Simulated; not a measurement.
# Resistivity from frozen vibrations: Au(111) with 4 thermally displaced layers, 2x2

Wanted: the phonon-limited resistivity of Au at 300 K by the Landauer route. The measured value for the pure metal at this temperature is 2.271 µΩ cm (CRC Handbook of Chemistry and Physics, 84th ed., 2003, Electrical Resistivity of Pure Metals).

Main program and level: unnamed code; plane-wave DFT, PBE, PAW files; ballistic transport by layer matching (Landauer), zero bias; PAW set soft_1.

### 1. The starting structure

The cell holds 40 atoms: 40 Au. Its edges and angles: a = 5.768 Å, b = 5.768 Å, c = 23.605 Å, α = 93.5°, β = 86.5°, γ = 120.0°. It derives from Au. Regions: lead, 24 atoms (24 Au); scattering region, 16 atoms (16 Au). The structure is stacked along c, and the current runs across the ab planes.

### 2. With 4 displaced layers

Each atom of 4 layers is moved at random, by amounts drawn from a normal law 0.0906 Å wide in each direction from the Debye model (165 K) at 300 K. The layers about the cell's end stay perfect and serve as the lead. Disorder leaves little or no symmetry, which makes such runs dear. Energies from -0.05 to 0.05 eV in steps of 0.05 eV are too few for the program's thermal sum, so it prints no conductance; for a metal the transmission near the Fermi level serves, at a fraction of the cost.

The input, input.yaml:

```yaml
crystal:
  lattice:
    - [5.7675164607, 0.0, 0.0]
    - [-2.8837582304, 4.9948157718, 0.0]
    - [1.4418791152, -0.8324692953, 23.5457873532]
  atoms:
    - { symbol: Au, position: [0.9916666667, 0.0083333333, 0.05] }
    - { symbol: Au, position: [0.9916666667, 0.5083333333, 0.05] }
    - { symbol: Au, position: [0.4916666667, 0.0083333333, 0.05] }
    - { symbol: Au, position: [0.4916666667, 0.5083333333, 0.05] }
    - { symbol: Au, position: [0.1416666667, 0.3583333333, 0.15] }
    - { symbol: Au, position: [0.1416666667, 0.8583333333, 0.15] }
    - { symbol: Au, position: [0.6416666667, 0.3583333333, 0.15] }
    - { symbol: Au, position: [0.6416666667, 0.8583333333, 0.15] }
    - { symbol: Au, position: [0.2916666667, 0.2083333333, 0.25] }
    - { symbol: Au, position: [0.2916666667, 0.7083333333, 0.25] }
    - { symbol: Au, position: [0.7916666667, 0.2083333333, 0.25] }
    - { symbol: Au, position: [0.7916666667, 0.7083333333, 0.25] }
    - { symbol: Au, position: [0.9505724336, 0.0777862246, 0.3528537227] }
    - { symbol: Au, position: [0.9684956146, 0.586925103, 0.3453608651] }
    - { symbol: Au, position: [0.4199078097, 0.034307103, 0.3495853552] }
    - { symbol: Au, position: [0.456840032, 0.5582532283, 0.351908207] }
    - { symbol: Au, position: [0.0635642562, 0.4104194385, 0.4465099717] }
    - { symbol: Au, position: [0.1269927934, 0.9250298406, 0.4536532127] }
    - { symbol: Au, position: [0.5958945598, 0.4198727308, 0.4525316416] }
    - { symbol: Au, position: [0.5818185284, 0.8992372846, 0.4495583403] }
    - { symbol: Au, position: [0.2269461003, 0.247370141, 0.548909537] }
    - { symbol: Au, position: [0.2381976362, 0.7712110331, 0.543858065] }
    - { symbol: Au, position: [0.7492809226, 0.2466352786, 0.5478991564] }
    - { symbol: Au, position: [0.71929555, 0.7555579108, 0.5490469683] }
    - { symbol: Au, position: [0.8897728944, 0.0987106804, 0.6503607852] }
    - { symbol: Au, position: [0.9243314404, 0.6153847401, 0.6477923707] }
    - { symbol: Au, position: [0.4050907918, 0.1063777358, 0.6522853014] }
    - { symbol: Au, position: [0.3989838505, 0.6000013177, 0.6425720181] }
    - { symbol: Au, position: [0.0416666667, 0.4583333333, 0.75] }
    - { symbol: Au, position: [0.0416666667, 0.9583333333, 0.75] }
    - { symbol: Au, position: [0.5416666667, 0.4583333333, 0.75] }
    - { symbol: Au, position: [0.5416666667, 0.9583333333, 0.75] }
    - { symbol: Au, position: [0.1916666667, 0.3083333333, 0.85] }
    - { symbol: Au, position: [0.1916666667, 0.8083333333, 0.85] }
    - { symbol: Au, position: [0.6916666667, 0.3083333333, 0.85] }
    - { symbol: Au, position: [0.6916666667, 0.8083333333, 0.85] }
    - { symbol: Au, position: [0.8416666667, 0.1583333333, 0.95] }
    - { symbol: Au, position: [0.8416666667, 0.6583333333, 0.95] }
    - { symbol: Au, position: [0.3416666667, 0.1583333333, 0.95] }
    - { symbol: Au, position: [0.3416666667, 0.6583333333, 0.95] }
kpoints:
  mp_grid: { grid: [5, 5, 1] }
hamiltonian:
  xc: pbe
  pseudopotentials: { kind: paw, paw: { folder: soft_1 } }
scf:
  occupations: { method: fermi_dirac, width: 0.1 }
output:
  transmission:
    leads: [[0, 4]]
    kmesh: [10, 10]
    e_range: [-0.05, 0.05]
    de: 0.05
  write_potential: true
  write_density: true
  volumetric_format: npy
  elf: true
```

On the command line:

```sh
$ dft run input.yaml --threads 8 --pin off --max-ram 15360MiB --backend cpu --events-out ev --progress --plain --runs-dir out
```

Numbers of over 12 decimals in the logs are rounded to 6 here.

The log of the run:

```text
Engine: dft, aarch64-unknown-linux-gnu
Pseudopotentials: kind: paw
Pseudopotential: Au, paw, valence charge 19, recommended cutoff 420 eV (normal), soft_1/Au.paw
Functional definition: PBE
  parameter kappa = 0.804
  parameter beta = 0.066725
  exchange = pbe_x(kappa = kappa, mu = beta*pi^2/3)
  correlation = pbe_c(beta = beta)
Crystal: 40 atoms, lattice volume = 678.300 Å³
Basis set: ecut = 420 eV, 13321 PW (Γ)
Bands: 456, of which v1, the nominal top of the filled ones, is band 380 counted from 1 (379 counted from 0)
Symmetry: 1 space group operations
Space group: P1 (ITA 1), of the structure as read, at distance tolerance 8.8e-5 Å
k-points: 13 of 25 (time reversal used)
Non-local potential: Au, projectors of the file, l = 0: 3, l = 1: 2, l = 2: 2, l = 3: 1
PAW form: soft (Blöchl's): semilocal exchange-correlation on the pseudo side does not see the compensation charge
PAW one-centre angular grid: Au, 590 points (default); XC on 64 Gauss nodes
Initial density: superposition of atomic densities (chi_scale 0.1, normalization cell)
Initial wavefunctions: pseudopotential atomic-orbital guess
Functional: x = pbe(κ = 0.804, μ = 0.219515), c = pbe(β = 0.066725)
SCF iter   1: F=—  HF=-526056.084998 eV  |F-HF|=—  |Δ(HF+E_count)|=         —  Δρ=6.75e-2  dr2=3.40e1  ethr=3.10e-3  ⟨swp⟩=4.0  Hψ=17654  notcnv=0  defer=94
preconditioner: auto → Kerker (q_TF=auto, 2.781 Å⁻¹)  [metal: Δε(μ)=0.008 eV  Ē_g=10.180 eV  σ=0.100 eV  W_gap=0.02  n_scr=260 (ndim 8)  ℏωp=29.9 eV  f_vac=0.000  D(μ)=18.38/eV (n_scr^D=110)]
SCF iter   2: F=—  HF=-526047.996797 eV  |F-HF|=—  |Δ(HF+E_count)|=    8.09e0  Δρ=3.10e-2  dr2=6.93e0  ethr=3.10e-3  ⟨swp⟩=2.9  Hψ=9818  notcnv=0  defer=713
SCF iter   3: F=—  HF=-526046.053558 eV  |F-HF|=—  |Δ(HF+E_count)|=    1.94e0  Δρ=7.43e-3  dr2=2.25e-1  ethr=9.12e-4  ⟨swp⟩=2.0  Hψ=8245  notcnv=0  defer=713
SCF iter   4: F=—  HF=-526046.114721 eV  |F-HF|=—  |Δ(HF+E_count)|=   6.12e-2  Δρ=1.30e-3  dr2=7.53e-3  ethr=2.95e-5  ⟨swp⟩=2.7  Hψ=11801  notcnv=0  defer=713
SCF iter   5: F=—  HF=-526046.118254 eV  |F-HF|=—  |Δ(HF+E_count)|=   3.53e-3  Δρ=2.97e-4  dr2=7.85e-4  ethr=9.91e-7  ⟨swp⟩=2.0  Hψ=7949  notcnv=0  defer=713
SCF iter   6: F=—  HF=-526046.118308 eV  |F-HF|=—  |Δ(HF+E_count)|=   5.46e-5  Δρ=9.20e-5  dr2=1.71e-4  ethr=1.03e-7  ⟨swp⟩=2.5  Hψ=8148  notcnv=0  defer=713
SCF iter   7: F=—  HF=-526046.118329 eV  |F-HF|=—  |Δ(HF+E_count)|=   2.02e-5  Δρ=3.79e-5  dr2=1.69e-5  ethr=2.25e-8  ⟨swp⟩=1.0  Hψ=5214  notcnv=0  defer=713
SCF iter   8: F=—  HF=-526046.118710 eV  |F-HF|=—  |Δ(HF+E_count)|=   3.81e-4  Δρ=7.08e-6  dr2=2.31e-6  ethr=2.22e-9  ⟨swp⟩=2.2  Hψ=8123  notcnv=0  defer=713
SCF iter   9: F=—  HF=-526046.118710 eV  |F-HF|=—  |Δ(HF+E_count)|=   2.24e-8  Δρ=2.21e-6  dr2=1.71e-7  ethr=3.04e-10  ⟨swp⟩=1.1  Hψ=5215  notcnv=0  defer=713
SCF iter  10: F=-526046.118710 eV  HF=-526046.118710 eV  |F-HF|=4.84e-8  |Δ(HF+E_count)|=   5.94e-9  Δρ=1.36e-6  dr2=5.20e-8  ethr=1.32e-11  ⟨swp⟩=8.5  Hψ=22258  notcnv=0
SCF 1 converged in 10 iterations: F = -526046.118710 eV  dr2 = 5.20e-8
  greatest PAW one-centre occupation: 1.000 electrons in one spin orbital (limit 2), on the Au atom at site 25 (counted from 0), in its partial waves of l = 0
transmission: 162 of 1560 steps passed
transmission: 324 of 1560 steps passed
[...]
transmission: 1560 of 1560 steps passed
SCF converged after 10 iterations
Free energy (F): -526046.118710 eV
Harris-Foulkes:  -526046.118710 eV  (|F-HF|=4.84e-8)
Internal energy: -526045.639970 eV  (E = F + TS)
E sigma→0 (E₀):  -526045.879340 eV
Entropy (-TS):   -0.478740 eV (-11.968 meV/atom)
Fermi energy:    20.729617 eV
--- Per-component energies (eV) ---
  E_band       = -8242.848270
  E_kinetic    = 23144.150192
  E_local      = -67996.053984  (includes V_loc(G=0)·N_el)
  E_nonlocal   = 3921.326887
  E_hartree    = 29505.051444
  E_xc         = -8625.099652
  E_vxc        = -10477.213138  (∫ρ·V_xc dr)
  E_paw        = -389264.907487  (= ΣΔE_a)
  E_vpaw       = -15845.228618  (= ΣTr[D̂ρ^β])
  E_aug_tail   = 0.066965  (compensation charges beyond the density's cutoff)
  E_ewald      = -116730.174335
  E_smearing   = -0.478740  (= −TS)
  E_closure    = 0.000000  (closes the sum)
  Σ components = -526046.118710   (vs F -526046.118710, Δ=0.00e0)
--- Band table (eV; the first three rows and the last of 13) ---
  k-point 0: bands = [... 376 lower, 20.7925, 21.1927, 21.2314, 21.2659, 21.2797, 21.5325, 21.5589, 21.6426, ... 72 higher]
  k-point 1: bands = [... 376 lower, 20.3506, 20.4282, 20.5022, 20.6542, 20.7538, 20.8606, 20.9563, 21.0657, ... 72 higher]
  k-point 2: bands = [... 376 lower, 20.5142, 20.5411, 20.5605, 20.6080, 20.6571, 20.8282, 20.8625, 21.0630, ... 72 higher]
  k-point 12: bands = [... 376 lower, 19.5238, 20.1991, 20.3626, 20.7003, 20.7754, 20.8192, 21.2635, 22.2388, ... 72 higher]
--- Transmission ---
  basis      : 253 plane waves across, 30 finite elements along
  points     : 52, standing for a mesh of 10 x 10
  energies   : 3 from -0.050000 to 0.050000 eV about the Fermi level, 0.050000 eV apart; the leads are filled to 0.000000 eV, and channels, transmission and decay are at 0.000000 eV
  crystal 0  : Au4, at the sites [0, 4], period 2.3546 Å, over 14.13 Å; its Hamiltonian steps by up to 6.2 meV
    offset         : up to 0.0000 Å between an atom of the period and one for which it stands
    channels       : 3.210000e0 a spin
    conductance    : none, the energies end too early or step too widely for 300 K: set another output.transmission.e_range or a lower de, or, where they end at an eighth of basis.ecutwfc, a higher one
  junction   : crystal 0 to crystal 0, 0.70 to 21.89 Å
    transmission   : 3.122230e0 a spin
    conductance    : none, the energies end too early or step too widely for 300 K: set another output.transmission.e_range or a lower de, or, where they end at an eighth of basis.ecutwfc, a higher one
```

Run time: 11 min. Hardware: 8 threads of Arm Neoverse N1, shared host; peak memory 10 GiB.

This step gave:

| Quantity | Value |
| --- | --- |
| free energy | -526046.1187 eV |
| energy at zero smearing | -526045.8793 eV |
| Fermi energy | 20.73 eV |
| cell area | 28.81 Å² |
| transmission per spin nearest the Fermi level | 3.122 |
| open channels per spin nearest the Fermi level | 3.21 |
| step of the lead's potential | 6.2 meV |

Per spin. The transmission, zone mean by energy, zero at the Fermi level:

| energy (eV) | transmission, zone mean |
| --- | --- |
| -0.0500 | 3.12 |
| 0.0000 | 3.12 |
| 0.0500 | 3.12 |

Per spin. The open channels, zone mean, lead stays at 3.21 for energy from -0.05 to 0.05 eV.

Transmission over k1 and k2. At 0.0000 eV from the Fermi level.

Ten even steps from '0' (2.84) to '9' (3.80):
```
1911191111
1191191111
1118181111
1111101111
8875010578
1111101111
1111181811
1111191191
1111191119
9111191111
```
Columns: k1 (b1) from -0.5 to 0.4; rows upwards: k2 (b2) from -0.5 to 0.4.

Open channels over k1 and k2. At 0.0000 eV from the Fermi level.

Ten even steps from '0' (3.00) to '9' (4.00):
```
0900090000
0090090000
0009090000
0000000000
9999000999
0000000000
0000090900
0000090090
0000090009
9000090000
```
Columns: k1 (b1) from -0.5 to 0.4; rows upwards: k2 (b2) from -0.5 to 0.4.

Electrostatic potential energy in the ca plane at fractional y = 0.208, with atoms of Au within 0.2 Å of it. With pseudopotentials it is smooth inside the atoms' cores, unlike the true potential.

Ten even steps from '0' (-27 eV) to '9' (23 eV), each cell a mean:
```
78997557998533589877899999999851015899999999
99973002699877899988999865689962126999999999
99961000489999999999998510148986568999999999
99971000489999999999998300027999999999999997
79985213799999999999998400027999999999999985
57998767999888999999999742258998789999999985
47999999999756899988899987789974247999999997
68998888999755799988899999999851015899999999
89985225899877899988899998999962015899999999
99962001599999999999999854579985347999999999
99961000489999999999998510048998889999999998
89973001599999999999998400017999999999999986
68997435899877899999999510027999999999999984
47999889998533689999999852368987679999999986
47999999998411489888999988899862137999999998
```
Columns run along c (16.0 Å, from fractional 0.16 to 0.84 of the cell; values clipped at the 3rd and 97th percentile), rows up along a (5.8 Å). Atoms in or near the plane, at fractional coordinates: Au at (0.25, 0.29), Au at (0.25, 0.79), Au at (0.55, 0.23), Au at (0.55, 0.75).

Valence density in the ca plane at fractional y = 0.208, with atoms of Au within 0.2 Å of it. It is the smooth field of the valence electrons, not physical close to the nuclei.

Ten steps, logarithmic in the rise over the least value, from '0' (0 e/Å³) to '9' (14 e/Å³), each cell a mean:
```
32123453212466422233210122211257874211111001
11136887411233311222211245421246764211111000
11147998521111100111112578752124542111111001
11147998520000000011112689973111211001111113
32125776411111000011112589863111110001111125
53112343211232100112111367752123331001111125
53111121112344311122210123321136653111111113
43112332112344311233210011111257875211111001
21125675311233211122211122211247875211211000
11147998521122100112111355531135653211111001
11147998621111000011112578863112321001111012
21136887521111100001112689973101110001111124
42123565311333210011112589863111110001111125
53111222112466421122101356642123432001111124
53111221113577532233210123321246763111111012
```
Columns run along c (16.0 Å, from fractional 0.16 to 0.84 of the cell), rows up along a (5.8 Å). Atoms in or near the plane, at fractional coordinates: Au at (0.25, 0.29), Au at (0.25, 0.79), Au at (0.55, 0.23), Au at (0.55, 0.75).

ELF in the ca plane at fractional y = 0.208, with atoms of Au within 0.2 Å of it. It is the smooth field of the valence electrons, not physical close to the nuclei.

Ten even steps from '0' (0.12) to '9' (0.77), each cell a mean:
```
21112443112455421233210111111246654111111000
11125665311233211122111234321135553111111000
11135896411111100111111456542123432101111001
11135786421000000011112469752111111001111113
21124555311111000001111467752111110001111124
42111232111222100111111245541112221001111124
43101111001343210122110122211134543111111013
32111221111344210122210001100145654211111001
21124554211233210112110111110135654211111000
11135776411111100011111244421124443111111000
11135896421111000011111466642111221001111012
11125676411111000001112469753111100001111113
32113444211233210001011467652111110001111124
43111111112455321111101245531123331001111114
43111111012455421222100112211135553111111012
```
Columns run along c (16.0 Å, from fractional 0.16 to 0.84 of the cell), rows up along a (5.8 Å). Atoms in or near the plane, at fractional coordinates: Au at (0.25, 0.29), Au at (0.25, 0.79), Au at (0.55, 0.23), Au at (0.55, 0.75).

Over the solved energies the transmission per spin lies between 3.12 and 3.12, out of 3.21 channels of the lead on average (up to 3.21).

[end of part 1 of 2]

[Logs are printed without paths, hosts, clocks, repeated set-up lines and the standing remarks that a program may print on its own settings, such as how far it seeks lower states.]

[Hosts, paths, dates, database ids (printed as entryN), source tags and the programs' standing remarks are cut or masked in the printed files.]
